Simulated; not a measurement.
# Simulated STM of Rh(221)

Aim: Tersoff-Hamann images and vacuum spectra of Rh(221).

Method: plane-wave DFT, PBE-D3(BJ), built-in PAW, in the first sound run; inputs show where later runs differ.

## Step 1: The starting structure

The cell holds 15 atoms: 15 Rh. Cell: a = 2.687 Å, b = 8.061 Å, c = 25.867 Å, α = 90.0°, β = 90.0°, γ = 90.0°. Vacuum lies along c.

## Step 2: Relaxation

The structure is relaxed first, because levels and dipoles at a surface follow the positions of the outer atoms.

input.yaml

```yaml
crystal:
  lattice:
    - [2.68700577, 0.0, 0.0]
    - [0.0, 8.06101731, 0.0]
    - [0.0, 0.0, 25.8666666667]
  atoms:
    - { symbol: Rh, position: [0.5, 0.83333333, 0.3286082474] }
    - { symbol: Rh, position: [0.0, 0.11111111, 0.3530927835] }
    - { symbol: Rh, position: [0.5, 0.38888889, 0.3775773196] }
    - { symbol: Rh, position: [0.0, 0.66666667, 0.4020618557] }
    - { symbol: Rh, position: [0.5, 0.94444444, 0.4265463918] }
    - { symbol: Rh, position: [0.0, 0.22222222, 0.4510309278] }
    - { symbol: Rh, position: [0.5, 0.5, 0.4755154639] }
    - { symbol: Rh, position: [0.0, 0.77777778, 0.5] }
    - { symbol: Rh, position: [0.5, 0.05555556, 0.5244845361] }
    - { symbol: Rh, position: [0.0, 0.33333333, 0.5489690722] }
    - { symbol: Rh, position: [0.5, 0.61111111, 0.5734536082] }
    - { symbol: Rh, position: [0.0, 0.88888889, 0.5979381443] }
    - { symbol: Rh, position: [0.5, 0.16666667, 0.6224226804] }
    - { symbol: Rh, position: [0.0, 0.44444444, 0.6469072165] }
    - { symbol: Rh, position: [0.5, 0.72222222, 0.6713917526] }
kpoints:
  mp_grid: { grid: [10, 4, 1] }
hamiltonian:
  xc: pbe
  dispersion: d3bj
scf:
  occupations: { method: fermi_dirac, width: 0.1 }
  convergence: { dr2_threshold: 1.0e-08 }
efield:
  axis: 3
  dipole_correction: true
  ramp_position: 0.97
  ramp_width: 0.06
relax:
  f_tol: 0.015
  max_steps: 90
  constraints: [{ sites: [0, 1, 2, 3, 4] }]
output:
  write_potential: true
  write_density: true
  volumetric_format: npy
```

Started as:

```sh
> dft run input.yaml --threads 4 --pin off --max-ram 12288MiB --backend cpu --events-out ev --progress --plain --runs-dir out
```

Planned after this: band densities for the images; another functional: hamiltonian.xc = "r2scan"; another functional: hamiltonian.xc = "rpbe"; A changed input; the same run with other settings. Settings of the main run: cutoff 420 eV, 22×8×1 k-mesh, Fermi-Dirac occupations, smearing width 0.05 eV, surface Rh(221), biases (-0.3, -1, -2, 0.3, 1, 2) V, heights (3.5) Å, PAW set soft 2.

Q: Predict the filled states, sample bias -2 V, setpoint the mean density at 3.5 Å.

An odd count of 255 valence electrons without spin polarisation leaves states at the Fermi level. The bright spots lie over Rh in the filled states and over Rh in the empty states, with corrugations from 0.89 to 1.2 Å. Between 3 and 5 Å the density falls as exp(−2κz) with κ from 1.01 to 1.28 Å⁻¹, so the current drops by a factor of 7.6 to 13 per ångström.

```
work function                                                         : 4.87 eV
filled states, sample bias -0.3 V, setpoint the mean density at 3.5 Å : corrugation 1.0 Å, highest over Rh
filled states, sample bias -1 V, setpoint the mean density at 3.5 Å   : corrugation 0.96 Å, highest over Rh
filled states, sample bias -2 V, setpoint the mean density at 3.5 Å   : corrugation 0.89 Å, highest over Rh
empty states, sample bias +0.3 V, setpoint the mean density at 3.5 Å  : corrugation 1.2 Å, highest over Rh
empty states, sample bias +1 V, setpoint the mean density at 3.5 Å    : corrugation 1.1 Å, highest over Rh
empty states, sample bias +2 V, setpoint the mean density at 3.5 Å    : corrugation 1.1 Å, highest over Rh
```

On this stepped face the corrugation is mostly the profile of the step. The Tersoff-Hamann model takes an s-wave tip and leaves out forces between tip and sample. The in-plane cell was held at the value typed in, not relaxed. Spin-orbit coupling is left out, which matters for the bands of elements this heavy.

Wall times in the study that this comes from, which may hold more runs than are used here (Rh, 15 atoms), all on 4 threads of Arm Neoverse V1, shared host:

| run | level | k-mesh | cutoff | wall time |
| --- | --- | --- | --- | --- |
| relaxation of atoms | PBE-D3(BJ) | 10×4×1 | 420 eV | 3.9 min |
| SCF and DOS | PBE-D3(BJ) | 22×8×1 | 420 eV | 7.3 min |
| SCF | r2SCAN | 22×8×1 | 500 eV | 13 min |
| SCF | RPBE | 22×8×1 | 420 eV | 6.2 min |
| SCF (altered settings) | PBE-D3(BJ) | 6×2×1 | 420 eV | 43 s |

[Logs are printed without paths, hosts, clocks, repeated set-up lines and the standing remarks that a program may print on its own settings, such as how far it seeks lower states.]

[Hosts, paths, dates, database ids (printed as entryN), source tags and the programs' standing remarks are cut or masked in the printed files.]
